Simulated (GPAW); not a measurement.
# Core-hole calculation of the S K edge in zinc-blende (ZnS)₁₋ₓ(CdS)ₓ at x = 0.25, part 2 of 3

What does the S K edge look like in zinc-blende (ZnS)₁₋ₓ(CdS)ₓ at x = 0.25?

GPAW 26.7.0; X-ray absorption from dipole matrix elements to empty bands, plane-wave PAW LDA.

So far. Step 3 (The field without a hole): The mesh shows a gap of 1.43 eV. The excited electron is kept all the same, so that all members of the series, with or without a gap, are treated alike.

### Step 5. Spectrum with XCH, S atom 4

The holes are 7.8 Å apart. In GPAW the data set carries the hole's charge, so charge=0 means a charged cell and charge=-1 a neutral one. The excited electron is kept in the cell, where it fills the lowest empty states and screens the hole. After the field has converged, empty bands are computed with the density fixed and the dipole matrix elements are summed.

The absorber has 3 Zn at 2.35 Å and 1 Cd at 2.49 Å (distorted tetrahedral).

The input, xas.py:

```python
import numpy as np
from ase import Atoms
from ase.parallel import parprint, paropen
from gpaw import GPAW, PW, FermiDirac, Mixer, MixerDif, setup_paths
from gpaw.test import gen
setup_paths.insert(0, '.')
gen('S', name='fch1s', xcname='LDA', corehole=(1, 0, 1), write_xml=True)
from gpaw.mpi import world
world.barrier()

atoms = Atoms('CdSZnSCdSZnSZnSZnSZnSZnS',
    cell=[[0, 5.5125, 5.5125],
     [5.5125, 0, 5.5125],
     [5.5125, 5.5125, 0]],
    scaled_positions=[[0.0000269, 0.0009759, 0.9995286],
     [0.1388697, 0.1139651, 0.136737],
     [0.9991145, 0.9992692, 0.4992219],
     [0.1290148, 0.1299318, 0.607857],
     [0.9971581, 0.5033636, 0.9991014],
     [0.137167, 0.6118285, 0.1393165],
     [0.9979326, 0.4981409, 0.5024405],
     [0.1291725, 0.6307994, 0.6073201],
     [0.501873, 0.0006515, 0.0003755],
     [0.6078897, 0.1311021, 0.1319404],
     [0.4980024, 0.0004773, 0.501652],
     [0.6246624, 0.1248047, 0.6257801],
     [0.5000562, 0.4996435, 0.0006193],
     [0.6056599, 0.6320821, 0.1315044],
     [0.498466, 0.4998934, 0.5008627],
     [0.6236076, 0.6246882, 0.6265109]],
    pbc=True)
atoms.calc = calc = GPAW(legacy_gpaw=True, mode=PW(400, force_complex_dtype=True), xc='LDA', setups={3: 'fch1s'},
    kpts={'size': (3, 3, 3), 'gamma': True}, occupations=FermiDirac(0.04),
    charge=-1, mixer=Mixer(0.1, 5, 50), maxiter=150,
    convergence={'density': 0.0001, 'eigenstates': 1e-6}, txt='scf.txt')
energy = atoms.get_potential_energy() + calc.get_reference_energy()
ef = calc.get_fermi_level()
out = dict(energy=energy, fermi=ef, forces=atoms.get_forces().tolist())
parprint(f'all-electron energy {energy:.4f} eV, Fermi level {ef:.4f} eV')
ev = np.array([[calc.get_eigenvalues(k, s) for k in range(len(calc.get_ibz_k_points()))] for s in range(calc.get_number_of_spins())])
out['homo'], out['lumo'], out['counts'] = ev[ev < ef].max(), ev[ev > ef].min(), sorted(set((ev < ef).sum((0, 2)).tolist()))
out['filled'] = (ev[:, 0] < ef).sum(1).tolist()

from ase.units import Ha
from gpaw.xas import dipole_matrix_elements
nb = int(calc.get_number_of_electrons() / 2) + 172
top, nb = nb, nb + 8 + nb // 12
nscf = calc.fixed_density(kpts={'size': (4, 4, 4), 'gamma': True}, nbands=nb,
    convergence={'bands': top, 'eigenstates': 5e-3}, maxiter=60, txt='nscf.txt')
cell = atoms.cell.array
ops = [cell.T @ U.T @ np.linalg.inv(cell.T) for U in nscf.wfs.kd.symmetry.op_scc]
filled = [72]  # bands filled in the ground state, by spin
E = np.arange(-6, 30, 0.1)
fwhm = np.interp(E, [4, 25], [0.9, 3.5])
Y, X, zero, highest = 0, 0, 1e9, 1e9
for spin in range(nscf.get_number_of_spins()):
    wfs = nscf.wfs
    mine = wfs.bd.get_slice()  # this rank's bands
    A = dipole_matrix_elements(wfs.setups[3])
    eps = np.zeros((wfs.kd.nibzkpts, nb))
    d = np.zeros((3, A.shape[1], wfs.kd.nibzkpts, nb), complex)
    for kpt in wfs.kpt_u:
        if kpt.s == spin and 3 in kpt.P_ani:
            eps[kpt.k, mine] = kpt.eps_n * Ha
            d[:, :, kpt.k, mine] = (kpt.weight * wfs.nspins / 2) ** 0.5 * np.inner(A, kpt.P_ani[3])
    world.sum(eps)
    world.sum(d)
    T = np.einsum('amkn,bmkn->abkn', d, d.conj()).real
    T = sum(np.einsum('ai,ijkn,bj->abkn', R, T, R) for R in ops) / len(ops)
    empty = np.ones_like(eps, bool) & (np.arange(nb) >= filled[spin])
    zero, highest = min(zero, eps[empty].min()), min(highest, eps[:, top - 1].min())
    lines = [(eps, T, empty)] if spin == 0 else lines + [(eps, T, empty)]
for eps, T, empty in lines:
    f = np.einsum('aakn->akn', T).reshape(3, -1)
    x = eps.ravel() - zero
    w = np.interp(x, E, fwhm) / 2.35482
    g = np.exp(-0.5 * ((E[:, None] - x) / w) ** 2) / (w * (2 * np.pi) ** 0.5)
    Y = Y + (f * empty.ravel()) @ g.T
    X = X + (f * ~empty.ravel()) @ g.T
out.update(E=E.round(2).tolist(), xas=Y.tolist(), xes=X.tolist(), zero=zero, valid=highest - zero, nk=len(eps), nb=nb)
for i in range(0, len(E), 10):
    parprint(f'{E[i]:7.2f}', *(f'{v:10.3e}' for v in Y[:, i]))
import json
with paropen('out.json', 'w') as f:
    json.dump(out, f)
```

Launch:

```sh
OMP_NUM_THREADS=1 mpirun -n 4 gpaw python xas.py
```

Numbers of over 12 decimals in the logs are rounded to 6 here.

Log:

```text
Input parameters:
  charge: -1
  convergence: {density: 0.0001,
                eigenstates: 1e-06}
  kpts: {gamma: True,
         size: (3, 3, 3)}
  maxiter: 150
  mixer: {backend: pulay,
          beta: 0.1,
          method: separate,
          nmaxold: 5,
          weight: 50}
  mode: {ecut: 400.0,
         force_complex_dtype: True,
         name: pw}
  occupations: {fixmagmom: False,
                name: fermi-dirac,
                width: 0.04}
  setups: {3: fch1s}

Initialize ...

[... PAW data sets ...]

Reference energy: -680910.985208  # eV

Spin-paired calculation

[... convergence settings ...]
Symmetries present (total): 1
  [... symmetry matrices ...]

27 k-points: 3 x 3 x 3 Monkhorst-Pack grid
14 k-points in the irreducible part of the Brillouin zone
       k-points in crystal coordinates                weights
   0:     0.00000000    0.00000000    0.00000000          1/27
   1:     0.00000000    0.00000000    0.33333333          2/27
   2:     0.00000000    0.33333333   -0.33333333          2/27
   3:     0.00000000    0.33333333    0.00000000          2/27
   4:     0.00000000    0.33333333    0.33333333          2/27
   5:     0.33333333   -0.33333333   -0.33333333          2/27
   6:     0.33333333   -0.33333333    0.00000000          2/27
   7:     0.33333333   -0.33333333    0.33333333          2/27
   8:     0.33333333    0.00000000   -0.33333333          2/27
   9:     0.33333333    0.00000000    0.00000000          2/27
          ...
  13:     0.33333333    0.33333333    0.33333333          2/27

Wave functions: Plane wave expansion
  Cutoff energy: 400.000 eV
  Number of coefficients (min, max): 6051, 6108
  Pulay-stress correction: 0.000000 eV/Ang^3 (de/decut=0.000000)
  Using FFTW library
  Wavefunction extrapolation:
    Improved wavefunction reuse through dual PAW basis

Occupation numbers: Fermi-Dirac:
  width: 0.0400  # eV

Eigensolver
   Davidson(niter=2)

Densities:
  Coarse grid: 36*36*36 grid
  Fine grid: 72*72*72 grid
  Total Charge: 0.000000

Density mixing:
  Method: separate
  Backend: pulay
  Linear mixing parameter: 0.1
  old densities: 5
  Width of damping distribution: 1.1
  Damping of long wavelength oscillations: 50

[... Hamiltonian set-up ...]
Number of atoms: 16
Number of atomic orbitals: 104
Number of bands in calculation: 91
Number of valence electrons: 145
Bands to converge: occupied

... initialized

Initializing position-dependent things.

Density initialized from atomic densities
Creating initial wave functions:
  91 bands from LCAO basis set

                               Zn

                                 Cd

                         Zn

                           S

                   S   Zn
                    S
               Zn
            S            S
                ZS
        Zn
                   S
                       Cd
          S

Atomic positions and initial magnetic moments

Positions:
   0 Cd     5.515281    5.510050    0.005528    ( 0.0000,  0.0000,  0.0000)
   1 S      1.381995    1.519282    1.393752    ( 0.0000,  0.0000,  0.0000)
   2 Zn     8.260432    8.259579   11.016090    ( 0.0000,  0.0000,  0.0000)
   3 S      4.067061    4.062006    1.427443    ( 0.0000,  0.0000,  0.0000)
   4 Cd     8.282338   11.004380    8.271626    ( 0.0000,  0.0000,  0.0000)
   5 S      4.140687    1.524115    4.128838    ( 0.0000,  0.0000,  0.0000)
   6 Zn     5.515705    8.270807    8.247105    ( 0.0000,  0.0000,  0.0000)
[...]
13 S      4.209271    4.063618    6.823053    ( 0.0000,  0.0000,  0.0000)
  14 Zn     5.516668    5.508799    5.503456    ( 0.0000,  0.0000,  0.0000)
  15 S      6.897235    6.891278    6.881231    ( 0.0000,  0.0000,  0.0000)

Unit cell:
           periodic     x           y           z      points  spacing
  1. axis:    yes    0.000000    5.512500    5.512500    36     0.1768
  2. axis:    yes    5.512500    0.000000    5.512500    36     0.1768
  3. axis:    yes    5.512500    5.512500    0.000000    36     0.1768

  Lengths:   7.795852   7.795852   7.795852
  Angles:   60.000000  60.000000  60.000000

Effective grid spacing dv^(1/3) = 0.1929

iter:   1   -78.295998
iter:   2   -77.055371   -0.23  -1.24
iter:   3   -74.123480   -0.97  -1.29
iter:   4   -74.156290   -1.77  -1.56
iter:   5   -74.190863c  -2.05  -1.60
iter:   6   -74.009475   -2.42  -2.24
iter:   7   -74.002370   -3.04  -2.35
iter:   8   -74.002730c  -3.80  -2.74
iter:   9   -74.002023c  -4.02  -3.05
iter:  10   -74.001757c  -4.97  -3.29
iter:  11   -74.001641c  -5.27  -3.54
iter:  12   -74.001701c  -5.78  -3.73
iter:  13   -74.001645c  -5.74  -3.82
iter:  14   -74.001633c  -6.50c -4.04c

Converged after 14 iterations.

Dipole moment: (-21.584886, -18.173580, -21.140194) |e|*Ang

Energy contributions relative to reference atoms: (reference = -680910.985208)

Kinetic:       +106.197112
Potential:      -96.648255
External:        +0.000000
XC:             -83.730868
Entropy (-ST):   -0.015889
Local:           +0.188322
SIC:             +0.000000
--------------------------
Free energy:    -74.009577
Extrapolated:   -74.001633

Showing only first 2 kpts
 Kpt  Band  Eigenvalues  Occupancy
  0    70      3.44479    2.00000
  0    71      3.46241    2.00000
  0    72      4.64081    2.00000
  0    73      6.06650    1.93171

  1    70      3.27562    2.00000
  1    71      3.30494    2.00000
  1    72      5.68874    1.99999
[...]
Fermi level: 6.20019

No gap
No difference between direct/indirect transitions

Forces in eV/Ang:
  0 Cd    0.58595    0.53540   -0.57563
  1 S     0.08193    0.05628   -0.00875
  2 Zn   -0.53398   -0.57551   -0.69086
  3 S    -0.19752   -0.17947    0.17734
  4 Cd    0.02392   -0.08970   -0.04211
  5 S    -0.01695    0.05738   -0.07190
  6 Zn    0.71446   -0.59461    0.56365
[...]
13 S     0.00459    0.01037   -0.01190
 14 Zn   -0.03422   -0.00013    0.05043
 15 S    -0.00973   -0.01300   -0.02319
Scalar-relativistic atomic LDA calculation for S (Sulfur, Z=16)
Core hole in 1s state (1s occupation: 1.0)
450 radial gridpoints.
|------------------------------------------------|
|------------------------------------------------|
[... the atom generator's iteration count ...]

Energy contributions:
-------------------------
Kinetic:     +307.027779
XC:           -20.036781
Potential:   -593.463960
-------------------------
Total:       -306.472962

state      eigenvalue         ekin         rmax
-----------------------------------------------
1s^1.0 :   -94.587655   125.271961        0.063
2s^2.0 :    -9.346963    20.537295        0.374
2p^6.0 :    -7.528664    20.376522        0.303
3s^2.0 :    -1.141348     3.532854        1.290
3p^4.0 :    -0.722112     2.839097        1.384
-----------------------------------------------
(units: Bohr and Hartree)

Generating PAW setup
Kinetic energy of the core from tauc = 289.375410
Cutoffs:
rc(s)=1.840
rc(p)=1.850
rc(d)=1.700
rc(vbar)=1.720
rc(comp)=1.430
rc(nct)=1.850

Kinetic energy of the core states: 288.605682
Charge: 1.0
Core electrons: 9.0
Valence electrons: 6.0
Pseudo-core charge: 0.024693
Shape function alpha=4.890
Pseudo-electron charge 6.344591
state    eigenvalue         norm
--------------------------------
3s(2) :    -1.141348     1.235204
*s    :    -0.141348
3p(4) :    -0.722112     0.962372
*p    :     0.277888
*d    :     0.000000
--------------------------------

Diagonalizing with gridspacing h=0.050

state   all-electron     PAW
-------------------------------
3s:      -1.141348    -1.142157
3p:      -0.722112    -0.722797
*d:                   -0.153507
*f:                   -0.016109
-------------------------------
all-electron energy -680984.9868 eV, Fermi level 6.2002 eV
[...]
27.00  3.033e-06  2.983e-06  3.016e-06
  28.00  2.982e-06  2.924e-06  2.961e-06
  29.00  2.651e-06  2.606e-06  2.635e-06
```

Wall time 5.7 min (4 MPI ranks of Arm Neoverse V2, shared host); peak memory 0.78 GiB.

The S K spectrum, S atom 4, excited-electron core hole (neutral cell) (energy from the bottom of the conduction band, which holds the excited electron; intensity scaled to a mean of 1 over the first 20 eV):

```tsv
E (eV)	isotropic	ε ∥ x	ε ∥ y
-2.0	0.00	0.00	0.00
-1.5	0.00	0.00	0.00
-1.0	0.00	0.00	0.00
-0.5	0.00	0.00	0.00
0.0	0.01	0.01	0.01
0.5	0.09	0.09	0.09
1.0	0.29	0.30	0.29
1.5	0.76	0.77	0.74
2.0	1.40	1.43	1.36
2.5	1.83	1.82	1.87
3.0	1.88	1.84	1.95
3.5	1.62	1.63	1.61
4.0	1.69	1.68	1.72
4.5	1.46	1.43	1.50
5.0	1.13	1.15	1.11
5.5	1.34	1.35	1.30
6.0	1.70	1.71	1.67
6.5	1.75	1.74	1.74
7.0	1.45	1.44	1.44
7.5	1.14	1.14	1.14
8.0	0.99	0.99	1.00
8.5	0.95	0.95	0.95
9.0	0.91	0.92	0.91
9.5	0.78	0.78	0.78
10.0	0.60	0.60	0.60
10.5	0.48	0.48	0.47
11.0	0.47	0.47	0.46
11.5	0.53	0.54	0.53
12.0	0.63	0.63	0.63
12.5	0.75	0.75	0.75
13.0	0.89	0.89	0.89
13.5	1.02	1.02	1.02
14.0	1.12	1.11	1.12
14.5	1.16	1.16	1.18
15.0	1.17	1.16	1.19
15.5	1.13	1.13	1.15
16.0	1.06	1.06	1.07
16.5	0.97	0.97	0.97
17.0	0.88	0.88	0.88
17.5	0.80	0.80	0.79
18.0	0.73	0.73	0.73
18.5	0.69	0.69	0.68
19.0	0.66	0.66	0.66
19.5	0.66	0.66	0.65
20.0	0.66	0.67	0.65
20.5	0.68	0.69	0.67
21.0	0.71	0.71	0.70
21.5	0.73	0.73	0.73
22.0	0.75	0.74	0.75
22.5	0.75	0.75	0.76
23.0	0.76	0.75	0.77
23.5	0.76	0.75	0.78
24.0	0.78	0.77	0.80
24.5	0.82	0.82	0.84
25.0	0.88	0.88	0.89
25.5	0.96	0.96	0.96
26.0	1.04	1.04	1.04
26.5	1.10	1.11	1.09
27.0	1.14	1.15	1.13
27.5	1.15	1.16	1.13
28.0	1.12	1.13	1.11
```

Main maxima below 24 eV (height): 2.8 eV (1.89), 4.1 eV (1.70), 6.3 eV (1.78) and 14.8 eV (1.17). A K edge sees empty p states on the absorber.

The total-energy difference is 2474.97 eV. One term is added: -16.82 eV, since the hole is spin-paired here and a spin-polarised one costs that much less in the free atom (computed apart). The photon energy is then 2458.15 eV. The functional leaves an error in such absolute values: in the free atom LDA prices this hole 9.1 eV below PBE (computed apart), and PBE is itself good to a few eV.

### Step 6. Cell without a hole, the energy reference

The absorbing element, whose data set is made anew, changes for the next run, so it gets a reference energy of its own.

The input, scf.py:

```python
import numpy as np
from ase import Atoms
from ase.parallel import parprint, paropen
from gpaw import GPAW, PW, FermiDirac, Mixer, MixerDif, setup_paths
from gpaw.test import gen
setup_paths.insert(0, '.')
gen('Zn', name='nch1s', xcname='LDA', corehole=(1, 0, 0), write_xml=True)
from gpaw.mpi import world
world.barrier()

atoms = Atoms('CdSZnSCdSZnSZnSZnSZnSZnS',
    cell=[[0, 5.5125, 5.5125],
     [5.5125, 0, 5.5125],
     [5.5125, 5.5125, 0]],
    scaled_positions=[[0.0000269, 0.0009759, 0.9995286],
     [0.1388697, 0.1139651, 0.136737],
     [0.9991145, 0.9992692, 0.4992219],
     [0.1290148, 0.1299318, 0.607857],
     [0.9971581, 0.5033636, 0.9991014],
     [0.137167, 0.6118285, 0.1393165],
     [0.9979326, 0.4981409, 0.5024405],
     [0.1291725, 0.6307994, 0.6073201],
     [0.501873, 0.0006515, 0.0003755],
     [0.6078897, 0.1311021, 0.1319404],
     [0.4980024, 0.0004773, 0.501652],
     [0.6246624, 0.1248047, 0.6257801],
     [0.5000562, 0.4996435, 0.0006193],
     [0.6056599, 0.6320821, 0.1315044],
     [0.498466, 0.4998934, 0.5008627],
     [0.6236076, 0.6246882, 0.6265109]],
    pbc=True)
atoms.calc = calc = GPAW(legacy_gpaw=True, mode=PW(400, force_complex_dtype=True), xc='LDA', setups={10: 'nch1s'},
    kpts={'size': (3, 3, 3), 'gamma': True}, occupations=FermiDirac(0.02),
    charge=0, mixer=Mixer(0.1, 5, 50), maxiter=150,
    convergence={'density': 0.0001, 'eigenstates': 1e-6}, txt='scf.txt')
energy = atoms.get_potential_energy() + calc.get_reference_energy()
ef = calc.get_fermi_level()
out = dict(energy=energy, fermi=ef, forces=atoms.get_forces().tolist())
parprint(f'all-electron energy {energy:.4f} eV, Fermi level {ef:.4f} eV')
ev = np.array([[calc.get_eigenvalues(k, s) for k in range(len(calc.get_ibz_k_points()))] for s in range(calc.get_number_of_spins())])
out['homo'], out['lumo'], out['counts'] = ev[ev < ef].max(), ev[ev > ef].min(), sorted(set((ev < ef).sum((0, 2)).tolist()))
out['filled'] = (ev[:, 0] < ef).sum(1).tolist()
import json
with paropen('out.json', 'w') as f:
    json.dump(out, f)
```

Launch:

```sh
OMP_NUM_THREADS=1 mpirun -n 4 gpaw python scf.py
```

Log:

```text
Input parameters:
  convergence: {density: 0.0001,
                eigenstates: 1e-06}
  kpts: {gamma: True,
         size: (3, 3, 3)}
  maxiter: 150
  mixer: {backend: pulay,
          beta: 0.1,
          method: separate,
          nmaxold: 5,
          weight: 50}
  mode: {ecut: 400.0,
         force_complex_dtype: True,
         name: pw}
  occupations: {fixmagmom: False,
                name: fermi-dirac,
[...]
*s    :     0.771506
4p(0) :    -0.045217     1.008310
*p    :     0.954783
3d(10):    -0.383140     0.154691
*d    :     0.616860
--------------------------------

Diagonalizing with gridspacing h=0.050

state   all-electron     PAW
-------------------------------
4s:      -0.228494    -0.228671
4p:      -0.045217    -0.045275
3d:      -0.383140    -0.383726
*f:                    0.072913
-------------------------------
all-electron energy -683459.9545 eV, Fermi level 3.9739 eV
[key lines of the parts left out:]
Converged after 13 iterations.
Dipole moment: (-21.469709, -18.045338, -20.916457) |e|*Ang
Free energy:    -63.939444
Fermi level: 3.97394
```

The job ended after 55 s (4 MPI ranks; peak memory 0.35 GiB; 3.6 min of CPU time).

Reference energy: -683459.954 eV with the cores included.

(Part 2 of 3 ends here.)

[Banner, clock and machine lines of the logs are left out without a mark of their own.]

[Logs are printed without paths, hosts, clocks, repeated set-up lines and the standing remarks that a program may print on its own settings, such as how far it seeks lower states.]

[Hosts, paths, dates, database ids (printed as entryN), source tags and the programs' standing remarks are cut or masked in the printed files.]

[Lists of maxima count a maximum above −3 eV only where it reaches 4 % of the highest in the window and stands out from its surroundings by 2 % of it (1.5 % where it reaches 55 %); shoulders and weaker maxima are passed over, and of the rest the first, up to two pre-edge ones and the few strongest are named.]
